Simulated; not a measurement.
# 1T-CaCl2 bilayer (AA) in a perpendicular field

What dipole does a perpendicular field induce in the 1T-CaCl2 bilayer (AA), and does the gap follow? A positive field points along +c.

Method: plane-wave DFT, PBE-D3(BJ), built-in PAW.

**1. Set-up**

The cell holds 6 atoms: 4 Cl and 2 Ca. Cell: a = 3.762 Å, b = 3.762 Å, c = 50.195 Å, α = 90.0°, β = 90.0°, γ = 120.0°. Regions: layer 1: 1T-CaCl2, 3 atoms (2 Cl and 1 Ca); layer 2: 1T-CaCl2, 3 atoms (2 Cl and 1 Ca). Vacuum lies along c.

**2. Relaxing the slab**

The starting cell is a guess, so the in-plane lattice and the atoms are relaxed first, with the slab cut off from its images along the normal.

Contents of input.yaml:

```yaml
crystal:
  lattice:
    - [3.762452, 0.0, 0.0]
    - [-1.881226, 3.2583790125, 0.0]
    - [0.0, 0.0, 50.1946283213]
  atoms:
    - { symbol: Cl, position: [0.6666666667, 0.3333333333, 0.4044257459] }
    - { symbol: Ca, position: [0.0, 0.0, 0.4367729738] }
    - { symbol: Cl, position: [0.3333333333, 0.6666666667, 0.4691202017] }
    - { symbol: Cl, position: [0.6666666667, 0.3333333333, 0.5308797983] }
    - { symbol: Ca, position: [0.0, 0.0, 0.5632270262] }
    - { symbol: Cl, position: [0.3333333333, 0.6666666667, 0.5955742541] }
  periodic: [true, true, false]
kpoints:
  mp_grid: { grid: [12, 12, 1] }
hamiltonian:
  xc: pbe
  dispersion: d3bj
scf:
  occupations: { method: fermi_dirac, width: 0.05 }
  convergence: { dr2_threshold: 1.0e-09 }
relax:
  f_tol: 0.004
  max_steps: 90
  cell: {}
output:
  write_potential: true
  write_density: true
  volumetric_format: npy
```

Command:

```
> dft run input.yaml --threads 2 --pin off --max-ram 3072MiB --backend cpu --events-out ev --progress --plain --runs-dir out
```

Numbers of over 12 decimals in the logs are rounded to 6 here.

What it wrote:

```text
Warning: relax.cell: scf.convergence.dr2_threshold = 1e-9 eV is looser than the 1.56270567841e-10 eV advised for a relaxation that steers and ends on the stress (1e-10 eV for each atom of the cell: 6, times the square of relax.cell.stress_2d_tol = 0.05 N/m over 19.6 Å (the atoms' height at the walk's start and 5 Å past either face), 2.552e-2 GPa, over a crystal's default 0.05). What an SCF threshold leaves in a stress goes as its square root, and in the free energy as the threshold itself, and one threshold admits the most on a small cell: [figures from the program's tests cut] Set scf.convergence.dr2_threshold to 1.56270567841e-10 eV or tighter. [rest of the remark cut]
Engine: dft, x86_64-unknown-linux-gnu
Pseudopotentials: kind: paw
Pseudopotential: Cl, paw, valence charge 7, recommended cutoff 420 eV (normal), Cl.paw
Pseudopotential: Ca, paw, valence charge 10, recommended cutoff 420 eV (normal), Ca.paw
Functional definition: PBE
  parameter kappa = 0.804
  parameter beta = 0.066725
  exchange = pbe_x(kappa = kappa, mu = beta*pi^2/3)
  correlation = pbe_c(beta = beta)
Crystal: 6 atoms, lattice volume = 615.361 Å³
Basis set: ecut = 420 eV, 12083 PW (Γ), exchange–correlation on 54×54×720 points (8 copies of the dense FFT grid, shifted against one another)
Bands: 30, of which v1, the nominal top of the filled ones, is band 24 counted from 1 (23 counted from 0)
Symmetry: 12 space group operations
Space group: P-3m1 (ITA 164), of the structure as read, at distance tolerance 8.5e-5 Å
k-points: 19 of 144
Non-local potential: Cl, projectors of the file, l = 0: 2, l = 1: 2, l = 2: 2
Non-local potential: Ca, projectors of the file, l = 0: 3, l = 1: 2, l = 2: 2
PAW form: soft (Blöchl's): semilocal exchange-correlation on the pseudo side does not see the compensation charge
PAW one-centre angular grid: Cl, 110 points (default); XC on 64 Gauss nodes
PAW one-centre angular grid: Ca, 110 points (default); XC on 64 Gauss nodes
Initial density: superposition of atomic densities (neutral atoms: chi_scale 0, normalization atom), corrected by the library's trained network
Initial wavefunctions: pseudopotential atomic-orbital guess
Functional: x = pbe(κ = 0.804, μ = 0.219515), c = pbe(β = 0.066725)
SCF iter   1: F=—  HF=-7966.744881 eV  |F-HF|=—  |Δ(HF+E_count)|=         —  Δρ=3.43e-4  dr2=1.14e-3  ethr=1.77e-3  ⟨swp⟩=24.1  Hψ=6159  notcnv=0
preconditioner: auto → Resta (q_TF=auto, 1.783 Å⁻¹)  ε∞=1.5  [insulator: Δε(μ)=5.002 eV  Ē_g=14.705 eV  σ=0.050 eV  W_gap=1.00  n_scr=28 (ndim 8)  ℏωp=9.9 eV  f_vac=0.739  D(μ)=0.00/eV (n_scr^D=0)  ε∞_Penn≈1.5  vacuum switching on, ρ_ref=1.6e-2 e/Å³]
SCF iter   2: F=—  HF=-7966.747297 eV  |F-HF|=—  |Δ(HF+E_count)|=   2.42e-3  Δρ=1.87e-4  dr2=1.95e-4  ethr=2.37e-6  ⟨swp⟩=3.6  Hψ=1653  notcnv=0  defer=29
SCF iter   3: F=—  HF=-7966.747558 eV  |F-HF|=—  |Δ(HF+E_count)|=   2.61e-4  Δρ=5.96e-5  dr2=1.92e-5  ethr=4.07e-7  ⟨swp⟩=2.6  Hψ=1048  notcnv=0  defer=29
SCF iter   4: F=—  HF=-7966.747654 eV  |F-HF|=—  |Δ(HF+E_count)|=   9.53e-5  Δρ=1.40e-5  dr2=1.44e-6  ethr=4.00e-8  ⟨swp⟩=3.4  Hψ=1176  notcnv=0  defer=29
SCF iter   5: F=—  HF=-7966.747714 eV  |F-HF|=—  |Δ(HF+E_count)|=   6.05e-5  Δρ=6.36e-6  dr2=7.00e-7  ethr=3.00e-9  ⟨swp⟩=2.4  Hψ=1013  notcnv=0  defer=29
SCF iter   6: F=—  HF=-7966.747714 eV  |F-HF|=—  |Δ(HF+E_count)|=   1.22e-7  Δρ=2.45e-6  dr2=3.10e-8  ethr=1.46e-9  ⟨swp⟩=3.2  Hψ=1029  notcnv=0  defer=29
SCF iter   7: F=—  HF=-7966.747714 eV  |F-HF|=—  |Δ(HF+E_count)|=   4.53e-8  Δρ=5.47e-7  dr2=2.19e-9  ethr=6.45e-11  ⟨swp⟩=2.7  Hψ=1108  notcnv=0  defer=29
SCF iter   8: F=-7966.747714 eV  HF=-7966.747714 eV  |F-HF|=1.71e-10  |Δ(HF+E_count)|=   5.54e-9  Δρ=1.85e-7  dr2=2.85e-10  ethr=2.08e-12  ⟨swp⟩=10.8  Hψ=4236  notcnv=0
SCF 1 converged in 8 iterations: F = -7966.747714 eV  dr2 = 2.85e-10
  greatest PAW one-centre occupation: 0.995 electrons in one spin orbital (limit 2), on the Ca atom at site 4 (counted from 0), in its partial waves of l = 0
relax step   1: F+E_penalty+E_count = -7966.74771406 eV  Δ(F+E_penalty+E_count) = +0.000e0 eV  max|allowed force component| = 3.349e-1 eV/Å  Δτ_max = 0.0000 Å  P = +4.813 N/m  Ω = 615.361 Å³  fix = [c, alpha, beta]  reactions: c +0.000 N/m  (8 SCF iters, accepted)
Crystal: 6 atoms, lattice volume = 670.319 Å³
Basis set: ecut = 420 eV, 13235 PW (Γ), exchange–correlation on 54×54×720 points (8 copies of the dense FFT grid, shifted against one another)
Initial density: handed on by an earlier stage of this run
Initial wavefunctions: those handed on with the density
iter 1 solved again at ethr=3.16e-4 eV; its pass at ethr=3.10e-3 eV (dr2=1.52e-1 eV) is discarded
SCF iter   1: F=—  HF=-7967.080699 eV  |F-HF|=—  |Δ(HF+E_count)|=         —  Δρ=3.23e-3  dr2=1.49e-1  ethr=3.16e-4  ⟨swp⟩=2.7  Hψ=4718  notcnv=0
preconditioner: auto → Resta (q_TF=auto, 1.758 Å⁻¹)  ε∞=1.6  [insulator: Δε(μ)=5.570 eV  Ē_g=10.621 eV  σ=0.050 eV  W_gap=1.00  n_scr=28 (ndim 8)  ℏωp=8.1 eV  f_vac=0.750  D(μ)=0.00/eV (n_scr^D=0)  ε∞_Penn≈1.6  vacuum switching on, ρ_ref=8.2e-3 e/Å³]
SCF iter   2: F=—  HF=-7967.046246 eV  |F-HF|=—  |Δ(HF+E_count)|=   3.45e-2  Δρ=1.51e-3  dr2=1.35e-2  ethr=3.10e-4  ⟨swp⟩=3.4  Hψ=1166  notcnv=0  defer=11
SCF iter   3: F=—  HF=-7967.044348 eV  |F-HF|=—  |Δ(HF+E_count)|=   1.90e-3  Δρ=6.08e-4  dr2=2.85e-3  ethr=2.82e-5  ⟨swp⟩=2.9  Hψ=1232  notcnv=0  defer=11
SCF iter   4: F=—  HF=-7967.044402 eV  |F-HF|=—  |Δ(HF+E_count)|=   5.44e-5  Δρ=9.64e-5  dr2=4.96e-5  ethr=5.93e-6  ⟨swp⟩=2.5  Hψ=935  notcnv=0  defer=11
SCF iter   5: F=—  HF=-7967.044436 eV  |F-HF|=—  |Δ(HF+E_count)|=   3.34e-5  Δρ=3.56e-5  dr2=2.14e-5  ethr=1.03e-7  ⟨swp⟩=3.1  Hψ=1208  notcnv=0  defer=11
SCF iter   6: F=—  HF=-7967.044429 eV  |F-HF|=—  |Δ(HF+E_count)|=   6.83e-6  Δρ=7.97e-6  dr2=5.35e-7  ethr=4.46e-8  ⟨swp⟩=2.6  Hψ=961  notcnv=0  defer=11
SCF iter   7: F=—  HF=-7967.044494 eV  |F-HF|=—  |Δ(HF+E_count)|=   6.50e-5  Δρ=2.73e-6  dr2=3.34e-8  ethr=1.11e-9  ⟨swp⟩=3.2  Hψ=1204  notcnv=0  defer=11
SCF iter   8: F=—  HF=-7967.044494 eV  |F-HF|=—  |Δ(HF+E_count)|=   4.83e-8  Δρ=8.63e-7  dr2=2.46e-9  ethr=6.95e-11  ⟨swp⟩=3.1  Hψ=1075  notcnv=0  defer=11
SCF iter   9: F=-7967.044494 eV  HF=-7967.044494 eV  |F-HF|=1.18e-10  |Δ(HF+E_count)|=   7.32e-9  Δρ=1.52e-7  dr2=1.43e-10  ethr=2.08e-12  ⟨swp⟩=9.9  Hψ=4084  notcnv=0
SCF 2 converged in 9 iterations: F = -7967.044494 eV  dr2 = 1.43e-10
[...]
SCF iter   5: F=—  HF=-7967.141007 eV  |F-HF|=—  |Δ(HF+E_count)|=   9.66e-6  Δρ=4.36e-5  dr2=1.88e-5  ethr=1.94e-7  ⟨swp⟩=3.0  Hψ=1193  notcnv=0  defer=6
SCF iter   6: F=—  HF=-7967.141013 eV  |F-HF|=—  |Δ(HF+E_count)|=   5.51e-6  Δρ=1.64e-5  dr2=2.15e-6  ethr=3.92e-8  ⟨swp⟩=2.6  Hψ=939  notcnv=0  defer=6
SCF iter   7: F=—  HF=-7967.141069 eV  |F-HF|=—  |Δ(HF+E_count)|=   5.61e-5  Δρ=3.96e-6  dr2=1.34e-7  ethr=4.48e-9  ⟨swp⟩=2.7  Hψ=1140  notcnv=0  defer=6
SCF iter   8: F=—  HF=-7967.141069 eV  |F-HF|=—  |Δ(HF+E_count)|=   4.41e-8  Δρ=6.38e-7  dr2=3.43e-9  ethr=2.79e-10  ⟨swp⟩=3.2  Hψ=1189  notcnv=0  defer=6
SCF iter   9: F=-7967.141069 eV  HF=-7967.141069 eV  |F-HF|=5.11e-10  |Δ(HF+E_count)|=   3.27e-9  Δρ=1.08e-7  dr2=6.84e-11  ethr=2.08e-12  ⟨swp⟩=10.5  Hψ=4207  notcnv=0
SCF 3 converged in 9 iterations: F = -7967.141069 eV  dr2 = 6.84e-11
relax step   3: F+E_penalty+E_count = -7967.14106904 eV  Δ(F+E_penalty+E_count) = -9.658e-2 eV  max|allowed force component| = 1.102e-1 eV/Å  Δτ_max = 0.1951 Å  P = +1.379 N/m  Ω = 699.467 Å³  energy of the carried Pulay correction = -4.821e-4 eV  fix = [c, alpha, beta]  reactions: c +0.000 N/m  (9 SCF iters, accepted)
[...]
relax step   4: F+E_penalty+E_count = -7967.15682948 eV  Δ(F+E_penalty+E_count) = -1.576e-2 eV  max|allowed force component| = 3.738e-2 eV/Å  Δτ_max = 0.1719 Å  P = +0.146 N/m  Ω = 719.511 Å³  energy of the carried Pulay correction = -5.880e-4 eV  fix = [c, alpha, beta]  reactions: c +0.000 N/m  (9 SCF iters, accepted)
[...]
relax step   5: F+E_penalty+E_count = -7967.15969688 eV  Δ(F+E_penalty+E_count) = -2.867e-3 eV  max|allowed force component| = 8.270e-3 eV/Å  Δτ_max = 0.0492 Å  P = +0.011 N/m  Ω = 721.313 Å³  energy of the carried Pulay correction = -5.974e-4 eV  fix = [c, alpha, beta]  reactions: c +0.000 N/m  (7 SCF iters, accepted)
[...]
relax step   6: F+E_penalty+E_count = -7967.15985202 eV  Δ(F+E_penalty+E_count) = -1.551e-4 eV  max|allowed force component| = 4.458e-3 eV/Å  Δτ_max = 0.0136 Å  P = -0.001 N/m  Ω = 721.161 Å³  energy of the carried Pulay correction = -5.966e-4 eV  fix = [c, alpha, beta]  reactions: c +0.000 N/m  (7 SCF iters, accepted)
[...]
relax step   7: F+E_penalty+E_count = -7967.15986496 eV  Δ(F+E_penalty+E_count) = -1.294e-5 eV  max|allowed force component| = 1.051e-3 eV/Å  Δτ_max = 0.0044 Å  P = -0.001 N/m  Ω = 721.163 Å³  energy of the carried Pulay correction = -5.966e-4 eV  fix = [c, alpha, beta]  reactions: c +0.000 N/m  (6 SCF iters, accepted)
Basis set: ecut = 420 eV, 14027 PW (Γ), exchange–correlation on 60×60×720 points (8 copies of the dense FFT grid, shifted against one another)
Initial wavefunctions: pseudopotential atomic-orbital guess (no wavefunctions were taken with the density)
iter 1 solved again at ethr=1.08e-5 eV; its pass at ethr=3.10e-3 eV (dr2=5.19e-3 eV) is discarded
SCF iter   1: F=—  HF=-7967.161260 eV  |F-HF|=—  |Δ(HF+E_count)|=         —  Δρ=7.26e-5  dr2=4.28e-6  ethr=1.08e-5  ⟨swp⟩=4.3  Hψ=7874  notcnv=0
eigensolver tolerance schedule: the retry pair's looser diagonalisation over-reported the residual by 1213.50 of it (diagonalisation noise at an unbounded share of the residual, at the tolerance the schedule requests for it); recorded, not acted on — ethr = c·dr2/N_el stays at c = 1.0e-1
SCF iter   2: F=—  HF=-7967.161605 eV  |F-HF|=—  |Δ(HF+E_count)|=   3.45e-4  Δρ=3.70e-5  dr2=1.11e-6  ethr=8.91e-9  ⟨swp⟩=3.9  Hψ=1599  notcnv=0
SCF iter   3: F=—  HF=-7967.161733 eV  |F-HF|=—  |Δ(HF+E_count)|=   1.27e-4  Δρ=4.76e-6  dr2=2.42e-7  ethr=2.32e-9  ⟨swp⟩=2.8  Hψ=1140  notcnv=0
SCF iter   4: F=—  HF=-7967.161733 eV  |F-HF|=—  |Δ(HF+E_count)|=   6.08e-7  Δρ=1.30e-6  dr2=7.44e-9  ethr=5.04e-10  ⟨swp⟩=2.7  Hψ=976  notcnv=0
SCF iter   5: F=-7967.161733 eV  HF=-7967.161733 eV  |F-HF|=2.57e-9  |Δ(HF+E_count)|=  3.21e-10  Δρ=2.48e-7  dr2=3.11e-10  ethr=2.08e-12  ⟨swp⟩=17.1  Hψ=5179  notcnv=0
SCF 8 converged in 5 iterations: F = -7967.161733 eV  dr2 = 3.11e-10
relax step   8: F+E_penalty+E_count = -7967.16173332 eV  Δ(F+E_penalty+E_count) = -1.868e-3 eV  max|allowed force component| = 1.073e-3 eV/Å  Δτ_max = 0.0000 Å  P = +0.029 N/m  Ω = 721.163 Å³  fix = [c, alpha, beta]  reactions: c +0.000 N/m  stress off target by 2.89e-2 N/m on what of the cell is left free  SCF on the basis re-selected at this cell (its energy is not comparable with the rows above)  (5 SCF iters)
basis re-selected at this cell: Δ(F+E_penalty+E_count) = -1.868e-3 eV, ΔP = +0.030 N/m vs the last step (what re-selecting the basis moved, of the pressure what is left beyond the Pulay correction that the steps carried, after the strain that the cell walked since its last selection, with what the two solves' SCF thresholds leave and, on support functions, any second-order correction that the steps lacked; it is no measure of the basis error at this ecutwfc). The dense FFT grid was sized anew with the basis: this SCF ran on 30×30×360 points, the steps before it on 27×27×360, so part of this shift can come from that change (see relax.cell in the input reference). [rest of the remark cut]
SCF converged after 5 iterations
Free energy (F): -7967.161733 eV
Harris-Foulkes:  -7967.161733 eV  (|F-HF|=2.57e-9)
Internal energy: -7967.161733 eV  (E = F + TS)
E sigma→0 (E₀):  -7967.161733 eV
Fermi energy:    -5.251703 eV
--- Per-component energies (eV) ---
  E_band       = -893.630230
  E_kinetic    = 1202.861678
  E_local      = -132705.774555  (includes V_loc(G=0)·N_el)
  E_nonlocal   = 240.665590
  E_hartree    = 65659.528043
  E_xc         = -705.654761
  E_vxc        = -833.850547  (∫ρ·V_xc dr)
  E_paw        = -4353.981098  (= ΣΔE_a)
  E_vpaw       = -116.590107  (= ΣTr[D̂ρ^β])
  E_aug_tail   = 0.000348  (compensation charges beyond the density's cutoff)
  E_ewald      = 62696.265671
  E_disp       = -1.072650  (pairwise vdW)
  E_smearing   = -0.000000  (= −TS)
  E_closure    = -0.000000  (closes the sum)
  Σ components = -7967.161733   (vs F -7967.161733, Δ=0.00e0)
--- Forces (eV/Å), atoms counted from 1 ---
  atom   1  Cl    -0.00000000     0.00000000     0.00107302
  atom   2  Ca     0.00000000    -0.00000000    -0.00104657
  atom   3  Cl    -0.00000000    -0.00000000    -0.00004340
  atom   4  Cl    -0.00000000     0.00000000     0.00004340
  atom   5  Ca     0.00000000     0.00000000     0.00104657
  atom   6  Cl    -0.00000000    -0.00000000    -0.00107302
  max |Σ_I F_I| component: 1.39e-17 eV/Å
--- 2D stress c σ (N/m, compression-positive) ---
        0.028932       0.000000       0.000000
        0.000000       0.028932       0.000000
        0.000000       0.000000       0.000000
  P = ½ c Tr σ = 0.0289 N/m
--- Band table (eV; the first three rows and the last of 19) ---
  k-point 0: bands = [... 20 lower, -8.3523, -8.2926, -8.2926, -8.0651, -2.1255, -1.7543, -1.7400, -1.7400, ... 2 higher]
  k-point 1: bands = [... 20 lower, -8.3873, -8.3751, -8.3211, -8.0445, -1.9680, -1.8091, -1.7537, -1.6630, ... 2 higher]
  k-point 2: bands = [... 20 lower, -8.4792, -8.3996, -8.3110, -8.0543, -2.0211, -1.9280, -1.4524, -1.4506, ... 2 higher]
  k-point 18: bands = [... 20 lower, -8.7628, -8.7628, -8.5550, -8.5550, -1.5968, -1.3492, -1.2885, -1.2885, ... 2 higher]
--- Relaxed structure (7 steps of the walk, 7 accepted, 1 SCFs on fresh bases) ---
  F+E_penalty+E_count = -7967.16173332 eV   max|allowed force component| = 1.073e-3 eV/Å   (the final SCF, on the basis selected at the relaxed cell)
  cell:  # Å, volume = 721.1625 Å³
    - [4.073077, 0, 0.0]
    - [-2.036539, 3.527388, 0.0]
    - [0.0, 0.0, 50.1946283213]
  atoms:
    - { symbol: Cl, position: [0.666667, 0.333333, 0.414321] }
    - { symbol: Ca, position: [0, 0, 0.442552] }
    - { symbol: Cl, position: [0.333333, 0.666667, 0.470620] }
    - { symbol: Cl, position: [0.666667, 0.333333, 0.529380] }
    - { symbol: Ca, position: [0, 0, 0.557448] }
    - { symbol: Cl, position: [0.333333, 0.666667, 0.585679] }
```

The job ended after 4.1 min (2 threads of Intel Xeon at 2.50GHz (Skylake/Cascade Lake), shared host; peak memory 1 GiB).

The steps of the relaxation:

```
step  energy less that of the first step (eV)  largest force component (eV/Å)  volume (Å³)
   1                                   0.0000                          0.3349       615.36
   2                                  -0.2968                          0.3016       670.32
   3                                  -0.3934                          0.1102       699.47
   4                                  -0.4091                          0.0374       719.51
   5                                  -0.4120                          0.0083       721.31
   6                                  -0.4121                          0.0045       721.16
   7                                  -0.4122                          0.0011       721.16
  8*                                  -0.4140                          0.0011       721.16
```

Relaxation steps marked * repeat the geometry before them on a plane-wave basis chosen anew for their cell, so energy and pressure can jump there.

Forces are held to the 12 operations that the run works with; a distortion that breaks them can't arise in this run.

```csv
cell as run,before,after,change
a (Å),3.762,4.073,+8.3 %
b (Å),3.762,4.073,+8.3 %
```

The atoms that moved most (Å, along periodic axes as changes of fractional coordinates times the final cell, across vacuum about the mean position):

| atom | dx | dy | dz | length |
| --- | --- | --- | --- | --- |
| Cl1 | 0.000 | 0.000 | 0.497 | 0.497 |
| Cl6 | 0.000 | 0.000 | -0.497 | 0.497 |
| Ca5 | 0.000 | 0.000 | -0.290 | 0.290 |
| Ca2 | 0.000 | 0.000 | 0.290 | 0.290 |
| Cl3 | 0.000 | 0.000 | 0.075 | 0.075 |
| Cl4 | 0.000 | 0.000 | -0.075 | 0.075 |

The relaxed structure:

```xyz
6
Lattice="4.0731 0.0000 0.0000 -2.0365 3.5274 0.0000 0.0000 0.0000 50.1946" Properties=species:S:1:pos:R:3
Cl    2.0365    1.1758   20.7967
Ca    0.0000    0.0000   22.2137
Cl    0.0000    2.3516   23.6226
Cl    2.0365    1.1758   26.5720
Ca    0.0000    0.0000   27.9809
Cl    0.0000    2.3516   29.3979
```

Numbers from this step:

| Item | Value |
| --- | --- |
| gap on the k-mesh | 5.529 eV |

The lattice constant a goes from 3.762 to 4.073 Å.

(Part 1 of 2 ends here.)

[Logs are printed without paths, hosts, clocks, repeated set-up lines and the standing remarks that a program may print on its own settings, such as how far it seeks lower states.]

[Hosts, paths, dates, database ids (printed as entryN), source tags and the programs' standing remarks are cut or masked in the printed files.]

[Maps of the electrostatic potential energy from the program leave out the sawtooth potential of an applied field or a dipole correction, so their vacuum need not be flat; planar profiles and work functions include it.]
